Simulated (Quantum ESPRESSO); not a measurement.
**Canted and collinear textures of NiO**

Wanted: energies and final angles of several spin textures of NiO

Main program and level: Quantum ESPRESSO 7.5; LDA with U = 6 eV on Ni d (ortho-atomic projectors); plane waves with GBRV 1.5 LDA potentials, no spin-orbit coupling.

**1. The structure**

The structure is cubic, space group Fm-3m (No. 225). The conventional cell has a = 4.172 Å, b = 4.172 Å, c = 4.172 Å, α = 90.00°, β = 90.00°, γ = 90.00°. Ni has 6 O at 2.09 Å nearest. Nearest to O lie 6 Ni at 2.09 Å. Farther neighbours and most contacts between anions are not listed.

Structure file:

```cif
data_structure
_symmetry_space_group_name_H-M 'P 1'
_symmetry_Int_Tables_number 1
_cell_length_a 4.1718
_cell_length_b 4.1718
_cell_length_c 4.1718
_cell_angle_alpha 90.000
_cell_angle_beta 90.000
_cell_angle_gamma 90.000
_cell_volume 72.61
loop_
_atom_site_label
_atom_site_type_symbol
_atom_site_fract_x
_atom_site_fract_y
_atom_site_fract_z
_atom_site_occupancy
Ni1 Ni 0.00000 0.00000 0.00000 1
Ni2 Ni 0.50000 0.50000 0.00000 1
Ni3 Ni 0.50000 0.00000 0.50000 1
Ni4 Ni 0.00000 0.50000 0.50000 1
O5 O 0.50000 0.50000 0.50000 1
O6 O 0.00000 0.00000 0.50000 1
O7 O 0.00000 0.50000 0.00000 1
O8 O 0.50000 0.00000 0.00000 1
```

The cell comes from the Crystallography Open Database.

**2. Start 1: collinear parallel**

The input, pw.in:

```
&CONTROL
  calculation = 'scf'
  prefix = 'pwscf'
  outdir = './tmp'
  pseudo_dir = './pseudo'
  disk_io = 'nowf'
/
&SYSTEM
  ibrav = 0
  celldm(1) = 8
  nat = 8
  ntyp = 2
  ecutwfc = 34
  ecutrho = 238
  nbnd = 122
  occupations = 'smearing'
  smearing = 'fd'
  degauss = 0.00734986
  noncolin = .true.
  starting_magnetization(1) = 0.1111
  angle1(1) = 0
  angle2(1) = 0
  starting_magnetization(2) = 0
  nosym = .true.
/
&ELECTRONS
  conv_thr = 8d-08
  electron_maxstep = 150
  mixing_beta = 0.3
/
ATOMIC_SPECIES
Ni     58.6934 ni_lda_v1.4.uspp.F.UPF
O      15.9990 o_lda_v1.2.uspp.F.UPF
CELL_PARAMETERS alat
   0.9854457062883    0.0000000000000    0.0000000000000
   0.0000000000000    0.9854457062883    0.0000000000000
   0.0000000000000    0.0000000000000    0.9854457062883
ATOMIC_POSITIONS crystal
Ni      0.0000000000    0.0000000000    0.0000000000
Ni      0.5000000000    0.5000000000    0.0000000000
Ni      0.5000000000    0.0000000000    0.5000000000
Ni      0.0000000000    0.5000000000    0.5000000000
O       0.5000000000    0.5000000000    0.5000000000
O       0.0000000000    0.0000000000    0.5000000000
O       0.0000000000    0.5000000000    0.0000000000
O       0.5000000000    0.0000000000    0.0000000000
K_POINTS automatic
3 3 3 0 0 0
HUBBARD {ortho-atomic}
U Ni-3d 6.0000
```

The run is started by

```sh
OMP_NUM_THREADS=1 mpirun -n 3 pw.x -nk 3 -in pw.in > pw.out
```

Output:

```text
Program PWSCF v.7.5 starts

     Found identity + ( -0.5000 -0.5000  0.0000) symmetry
     This is a supercell, fractional translations are disabled

     K-points division:     npool     =       3
     Subspace diagonalization in iterative solution of the eigenvalue problem:

     bravais-lattice index     =            0
     lattice parameter (alat)  =       8.0000  a.u.
     unit-cell volume          =     489.9684 (a.u.)^3
     number of atoms/cell      =            8
     number of atomic types    =            2
     number of electrons       =        96.00
     number of Kohn-Sham states=          122
     kinetic-energy cutoff     =      34.0000  Ry
     charge density cutoff     =     238.0000  Ry
     scf convergence threshold =      8.0E-08
     mixing beta               =       0.3000
     number of iterations used =            8  plain     mixing
     Exchange-correlation= SLA  PZ   NOGX NOGC
                           (   1   1   0   0   0   0   0)
     Noncollinear calculation without spin-orbit

     Hubbard projectors: ortho-atomic
     Hubbard parameters of DFT+U (Dudarev formulation) in eV:
     U(Ni-3d) =  6.0000

     Internal variables: lda_plus_u =T, lda_plus_u_kind = 0

     Internal variables: orbital_resolved =F, hub_pot_fix =F, apply_U = F

     celldm(1)=   8.000000  celldm(2)=   0.000000  celldm(3)=   0.000000
     celldm(4)=   0.000000  celldm(5)=   0.000000  celldm(6)=   0.000000

     crystal axes: (cart. coord. in units of alat)
               a(1) = (   0.985446   0.000000   0.000000 )
               a(2) = (   0.000000   0.985446   0.000000 )
               a(3) = (   0.000000   0.000000   0.985446 )

     reciprocal axes: (cart. coord. in units 2 pi/alat)
               b(1) = (  1.014769  0.000000  0.000000 )
               b(2) = (  0.000000  1.014769  0.000000 )
               b(3) = (  0.000000  0.000000  1.014769 )

     PseudoPot. # 1 for Ni read from file:
     ni_lda_v1.4.uspp.F.UPF
     Pseudo is Ultrasoft + core correction, Zval = 18.0

     PseudoPot. # 2 for O  read from file:
     o_lda_v1.2.uspp.F.UPF
     Pseudo is Ultrasoft + core correction, Zval =  6.0

     atomic species   valence    mass     pseudopotential
     Ni               18.00    58.69340     Ni( 1.00)
     O                 6.00    15.99900     O ( 1.00)

     No symmetry found

   Cartesian axes

     site n.     atom                  positions (alat units)
         1        Ni     tau(   1) = (   0.0000000   0.0000000   0.0000000  )
         2        Ni     tau(   2) = (   0.4927229   0.4927229   0.0000000  )
         3        Ni     tau(   3) = (   0.4927229   0.0000000   0.4927229  )
         4        Ni     tau(   4) = (   0.0000000   0.4927229   0.4927229  )
         5        O      tau(   5) = (   0.4927229   0.4927229   0.4927229  )
         6        O      tau(   6) = (   0.0000000   0.0000000   0.4927229  )
         7        O      tau(   7) = (   0.0000000   0.4927229   0.0000000  )
         8        O      tau(   8) = (   0.4927229   0.0000000   0.0000000  )

     number of k points=    27  Fermi-Dirac smearing, width (Ry)=  0.0073
                       cart. coord. in units 2pi/alat
        k(    1) = (   0.0000000   0.0000000   0.0000000), wk =   0.0370370
        k(    2) = (   0.0000000   0.0000000   0.3382564), wk =   0.0370370
        k(    3) = (   0.0000000   0.0000000  -0.3382564), wk =   0.0370370
        k(    4) = (   0.0000000   0.3382564   0.0000000), wk =   0.0370370
        k(    5) = (   0.0000000   0.3382564   0.3382564), wk =   0.0370370
        [... 22 further k-points ...]

     Dense  grid:    30551 G-vectors     FFT dimensions: (  40,  40,  40)

     Smooth grid:    13205 G-vectors     FFT dimensions: (  30,  30,  30)

     Check: negative core charge=   -0.000011
     Generating pointlists ...
     new r_m :   0.2032 (alat units)  1.6260 (a.u.) for type    1
     new r_m :   0.2032 (alat units)  1.6260 (a.u.) for type    2

     Initial potential from superposition of free atoms

     starting charge      88.0000, renormalised to      96.0000

     STARTING HUBBARD OCCUPATIONS:

     ================= HUBBARD OCCUPATIONS ================
     ------------------------ ATOM    1 ------------------------
     Tr[ns(  1)] (up, down, total) =   5.00000  3.00000  8.00000
     [... lines left out ...]
     Atomic magnetic moment mx, my, mz =     0.000000    0.000000    2.000000
     ------------------------ ATOM    2 ------------------------
     Tr[ns(  2)] (up, down, total) =   5.00000  3.00000  8.00000
     [... lines left out ...]
     Atomic magnetic moment mx, my, mz =     0.000000    0.000000    2.000000
     ------------------------ ATOM    3 ------------------------
     Tr[ns(  3)] (up, down, total) =   5.00000  3.00000  8.00000
     [... lines left out ...]
     Atomic magnetic moment mx, my, mz =     0.000000    0.000000    2.000000
     ------------------------ ATOM    4 ------------------------
     Tr[ns(  4)] (up, down, total) =   5.00000  3.00000  8.00000
     [... lines left out ...]
     Atomic magnetic moment mx, my, mz =     0.000000    0.000000    2.000000

     Number of occupied Hubbard levels =   32.0000

[...]
absolute magnetization    =     8.04 Bohr mag/cell

     iteration # 12     ecut=    34.00 Ry     beta= 0.30
     Davidson diagonalization with overlap
     ethr =  4.93E-10,  avg # of iterations =  2.0

 ==============================================================================
     atom number    1 relative position :    0.0000   0.0000   0.0000
     charge :    15.619786  (integrated on a sphere of radius 0.203)
     magnetization :         -0.000000    0.000000    1.704408
     magnetization/charge:   -0.000000    0.000000    0.109119
     polar coord.: r, theta, phi [deg] :     1.704408    0.000000  360.000000

 ==============================================================================

 ==============================================================================
     atom number    2 relative position :    0.4927   0.4927   0.0000
     charge :    15.619789  (integrated on a sphere of radius 0.203)
     magnetization :         -0.000000    0.000000    1.704407
     magnetization/charge:   -0.000000    0.000000    0.109118
     polar coord.: r, theta, phi [deg] :     1.704407    0.000000  360.000000

 ==============================================================================

 ==============================================================================
     atom number    3 relative position :    0.4927   0.0000   0.4927
     charge :    15.619790  (integrated on a sphere of radius 0.203)
     magnetization :          0.000000   -0.000000    1.704406
     magnetization/charge:    0.000000   -0.000000    0.109118
     polar coord.: r, theta, phi [deg] :     1.704406    0.000000  360.000000

 ==============================================================================

 ==============================================================================
     atom number    4 relative position :    0.0000   0.4927   0.4927
     charge :    15.619791  (integrated on a sphere of radius 0.203)
     magnetization :          0.000000   -0.000000    1.704406
     magnetization/charge:    0.000000   -0.000000    0.109118
     polar coord.: r, theta, phi [deg] :     1.704406    0.000000  360.000000

 ==============================================================================

 ==============================================================================
     atom number    5 relative position :    0.4927   0.4927   0.4927
     charge :     5.695975  (integrated on a sphere of radius 0.203)
     magnetization :          0.000000   -0.000000    0.233418
     magnetization/charge:    0.000000   -0.000000    0.040979
     polar coord.: r, theta, phi [deg] :     0.233418    0.000000  360.000000

 ==============================================================================

 ==============================================================================
     atom number    6 relative position :    0.0000   0.0000   0.4927
     charge :     5.695979  (integrated on a sphere of radius 0.203)
     magnetization :         -0.000000   -0.000000    0.233418
     magnetization/charge:   -0.000000   -0.000000    0.040979
     polar coord.: r, theta, phi [deg] :     0.233418    0.000000  360.000000

 ==============================================================================

 ==============================================================================
     atom number    7 relative position :    0.0000   0.4927   0.0000
     charge :     5.695979  (integrated on a sphere of radius 0.203)
     magnetization :         -0.000000    0.000000    0.233417
     magnetization/charge:   -0.000000    0.000000    0.040979
     polar coord.: r, theta, phi [deg] :     0.233417    0.000000  360.000000

 ==============================================================================

 ==============================================================================
     atom number    8 relative position :    0.4927   0.0000   0.0000
     charge :     5.695981  (integrated on a sphere of radius 0.203)
     magnetization :         -0.000000    0.000000    0.233417
     magnetization/charge:   -0.000000    0.000000    0.040979
     polar coord.: r, theta, phi [deg] :     0.233417    0.000000  360.000000

 ==============================================================================

     End of self-consistent calculation

     ================= HUBBARD OCCUPATIONS ================
     ------------------------ ATOM    1 ------------------------
     Tr[ns(  1)] (up, down, total) =   4.97508  3.25197  8.22705
     [... lines left out ...]
     Atomic magnetic moment mx, my, mz =    -0.000000    0.000000    1.723109
     ------------------------ ATOM    2 ------------------------
     Tr[ns(  2)] (up, down, total) =   4.97508  3.25197  8.22705
     [... lines left out ...]
     Atomic magnetic moment mx, my, mz =    -0.000000    0.000000    1.723107
     ------------------------ ATOM    3 ------------------------
     Tr[ns(  3)] (up, down, total) =   4.97508  3.25197  8.22705
     [... lines left out ...]
     Atomic magnetic moment mx, my, mz =    -0.000000   -0.000000    1.723107
     ------------------------ ATOM    4 ------------------------
     Tr[ns(  4)] (up, down, total) =   4.97508  3.25197  8.22705
     [... lines left out ...]
     Atomic magnetic moment mx, my, mz =     0.000000   -0.000000    1.723106

     Number of occupied Hubbard levels =   32.9082
     [... lines left out ...]
     the Fermi energy is    13.9009 ev

!    total energy              =   -1501.06053967 Ry
     estimated scf accuracy    <          8.7E-09 Ry
     smearing contrib. (-TS)   =      -0.00000457 Ry
     internal energy E=F+TS    =   -1501.06053510 Ry

     The total energy is F=E-TS. E is the sum of the following terms:
     one-electron contribution =    -864.18473062 Ry
     hartree contribution      =     488.76077203 Ry
     xc contribution           =    -169.00673644 Ry
     ewald contribution        =    -956.89323004 Ry
     Hubbard energy            =       0.26338998 Ry

     total magnetization       =    -0.00     0.00     8.00 Bohr mag/cell
     absolute magnetization    =     8.04 Bohr mag/cell

     convergence has been achieved in  12 iterations

=------------------------------------------------------------------------------=
   JOB DONE.
=------------------------------------------------------------------------------=
```

Wall time 3.9 min (3 MPI ranks of Intel Xeon at 2.80GHz (Skylake/Cascade Lake), shared host); peak memory 0.61 GiB; 10 min of CPU time.

Spin moment in the atom's sphere by atom:

| atom | x (μB) | y (μB) | z (μB) | size |
| --- | --- | --- | --- | --- |
| Ni1 | 0.00 | 0.00 | 1.70 | 1.70 |
| Ni2 | 0.00 | 0.00 | 1.70 | 1.70 |
| Ni3 | 0.00 | 0.00 | 1.70 | 1.70 |
| Ni4 | 0.00 | 0.00 | 1.70 | 1.70 |
| O5 | 0.00 | 0.00 | 0.23 | 0.23 |
| O6 | 0.00 | 0.00 | 0.23 | 0.23 |
| O7 | 0.00 | 0.00 | 0.23 | 0.23 |
| O8 | 0.00 | 0.00 | 0.23 | 0.23 |

This step gave:

```yaml
smearing_term_ts: 6.22e-5 eV
magnetization: 0, 0, 8 μB
absolute_magnetization: 8.04 μB
final_state: ferromagnetic
```

**3. Start 2: two sublattices 30 degrees apart**

The input, pw.in:

```
&CONTROL
  calculation = 'scf'
  prefix = 'pwscf'
  outdir = './tmp'
  pseudo_dir = './pseudo'
  disk_io = 'nowf'
/
&SYSTEM
  ibrav = 0
  celldm(1) = 8
  nat = 8
  ntyp = 3
  ecutwfc = 34
  ecutrho = 238
  nbnd = 122
  occupations = 'smearing'
  smearing = 'fd'
  degauss = 0.00734986
  noncolin = .true.
  starting_magnetization(1) = 0.1111
  angle1(1) = 90
  angle2(1) = 0
  starting_magnetization(2) = 0.1111
  angle1(2) = 90
  angle2(2) = 29.999
  starting_magnetization(3) = 0
  nosym = .true.
/
&ELECTRONS
  conv_thr = 8d-08
  electron_maxstep = 150
  mixing_beta = 0.3
/
ATOMIC_SPECIES
Ni1    58.6934 ni_lda_v1.4.uspp.F.UPF
Ni2    58.6934 ni_lda_v1.4.uspp.F.UPF
O      15.9990 o_lda_v1.2.uspp.F.UPF
CELL_PARAMETERS alat
   0.9854457062883    0.0000000000000    0.0000000000000
   0.0000000000000    0.9854457062883    0.0000000000000
   0.0000000000000    0.0000000000000    0.9854457062883
ATOMIC_POSITIONS crystal
Ni1     0.0000000000    0.0000000000    0.0000000000
Ni2     0.5000000000    0.5000000000    0.0000000000
Ni1     0.5000000000    0.0000000000    0.5000000000
Ni2     0.0000000000    0.5000000000    0.5000000000
O       0.5000000000    0.5000000000    0.5000000000
O       0.0000000000    0.0000000000    0.5000000000
O       0.0000000000    0.5000000000    0.0000000000
O       0.5000000000    0.0000000000    0.0000000000
K_POINTS automatic
3 3 3 0 0 0
HUBBARD {ortho-atomic}
U Ni1-3d 6.0000
U Ni2-3d 6.0000
```

Output:

```text
     [... lines left out ...]
Program PWSCF v.7.5 starts
     [... lines left out ...]
     number of atoms/cell      =            8
     [... lines left out ...]
     number of electrons       =        96.00
     number of Kohn-Sham states=          122
     kinetic-energy cutoff     =      34.0000  Ry
     charge density cutoff     =     238.0000  Ry
     scf convergence threshold =      8.0E-08
     [... lines left out ...]
     Noncollinear calculation without spin-orbit
     [... lines left out ...]
     No symmetry found
     [... lines left out ...]
     number of k points=    27  Fermi-Dirac smearing, width (Ry)=  0.0073
     [... lines left out ...]
     iteration # 93     ecut=    34.00 Ry     beta= 0.30
     [... lines left out ...]
[key lines of the parts left out:]
total magnetization       =     7.70     2.06    -0.00 Bohr mag/cell
total energy              =   -1501.06048750 Ry
```

It took 31 min on 3 MPI ranks; peak memory 0.62 GiB.

Residual by cycle:

cycle, log10 residual and a bar from the least value:
```
        1        3.2 ##############################
        9       -3.4 ########
       18       -4.7 ###
       26       -3.3 ########
       34       -4.8 ###
       42       -4.1 #####
       51       -3.5 #######
       59       -5.4 #
       67       -4.3 #####
       75       -3.9 ######
       84       -4.5 ####
       92       -5.6
```

The run was cut off at its time limit.

After 92 cycles the residual stands at 2.3e-6.

**4. Start 3: random 1**

Edit pw.in of step 3 so:

```diff
@@ -11,3 +11,3 @@
   nat = 8
-  ntyp = 3
+  ntyp = 5
   ecutwfc = 34
@@ -20,8 +20,14 @@
   starting_magnetization(1) = 0.1111
-  angle1(1) = 90
-  angle2(1) = 0
+  angle1(1) = 68.284
+  angle2(1) = 82.018
   starting_magnetization(2) = 0.1111
-  angle1(2) = 90
-  angle2(2) = 29.999
-  starting_magnetization(3) = 0
+  angle1(2) = 79.742
+  angle2(2) = -65.363
+  starting_magnetization(3) = 0.1111
+  angle1(3) = 62.617
+  angle2(3) = 112.58
+  starting_magnetization(4) = 0.1111
+  angle1(4) = 127.364
+  angle2(4) = 87.188
+  starting_magnetization(5) = 0
   nosym = .true.
@@ -36,2 +42,4 @@
 Ni2    58.6934 ni_lda_v1.4.uspp.F.UPF
+Ni3    58.6934 ni_lda_v1.4.uspp.F.UPF
+Ni4    58.6934 ni_lda_v1.4.uspp.F.UPF
 O      15.9990 o_lda_v1.2.uspp.F.UPF
@@ -44,4 +52,4 @@
 Ni2     0.5000000000    0.5000000000    0.0000000000
-Ni1     0.5000000000    0.0000000000    0.5000000000
-Ni2     0.0000000000    0.5000000000    0.5000000000
+Ni3     0.5000000000    0.0000000000    0.5000000000
+Ni4     0.0000000000    0.5000000000    0.5000000000
 O       0.5000000000    0.5000000000    0.5000000000
@@ -55 +63,3 @@
 U Ni2-3d 6.0000
+U Ni3-3d 6.0000
+U Ni4-3d 6.0000
```

Output:

```text
     [... lines left out ...]
Program PWSCF v.7.5 starts
     [... lines left out ...]
     number of atoms/cell      =            8
     [... lines left out ...]
     number of electrons       =        96.00
     number of Kohn-Sham states=          122
     kinetic-energy cutoff     =      34.0000  Ry
     charge density cutoff     =     238.0000  Ry
     scf convergence threshold =      8.0E-08
     [... lines left out ...]
     Noncollinear calculation without spin-orbit
     [... lines left out ...]
     No symmetry found
     [... lines left out ...]
     number of k points=    27  Fermi-Dirac smearing, width (Ry)=  0.0073
     [... lines left out ...]
     iteration #113     ecut=    34.00 Ry     beta= 0.30
     [... lines left out ...]
[key lines of the parts left out:]
total magnetization       =     0.20     3.32     0.65 Bohr mag/cell
total energy              =   -1501.05724512 Ry
```

Wall time 26 min (3 MPI ranks); peak memory 0.63 GiB.

Residual by cycle:

cycle, log10 residual and a bar from the least value:
```
        1        3.2 ##############################
       11       -4.3 ##
       21       -4.7 
       31       -4.7 
       41       -4.7 
       51       -4.7 
       62       -4.3 ##
       72       -4.6 
       82       -4.7 
       92       -4.6 
      102       -4.6 
      112       -4.6
```

The run was cut off at its time limit.

After 112 cycles the residual stands at 2.2e-5.

[end of part 1 of 2]

[Logs and program files are shortened in this print: banners, set-up blocks, solver, clock and traceback lines can be left out without a mark of their own.]

[Logs are printed without paths, hosts, clocks, repeated set-up lines and the standing remarks that a program may print on its own settings, such as how far it seeks lower states.]

[Hosts, paths, dates, database ids (printed as entryN), source tags and the programs' standing remarks are cut or masked in the printed files.]

[Where a cell is said to come from a database of computed structures, the database is the Materials Project.]
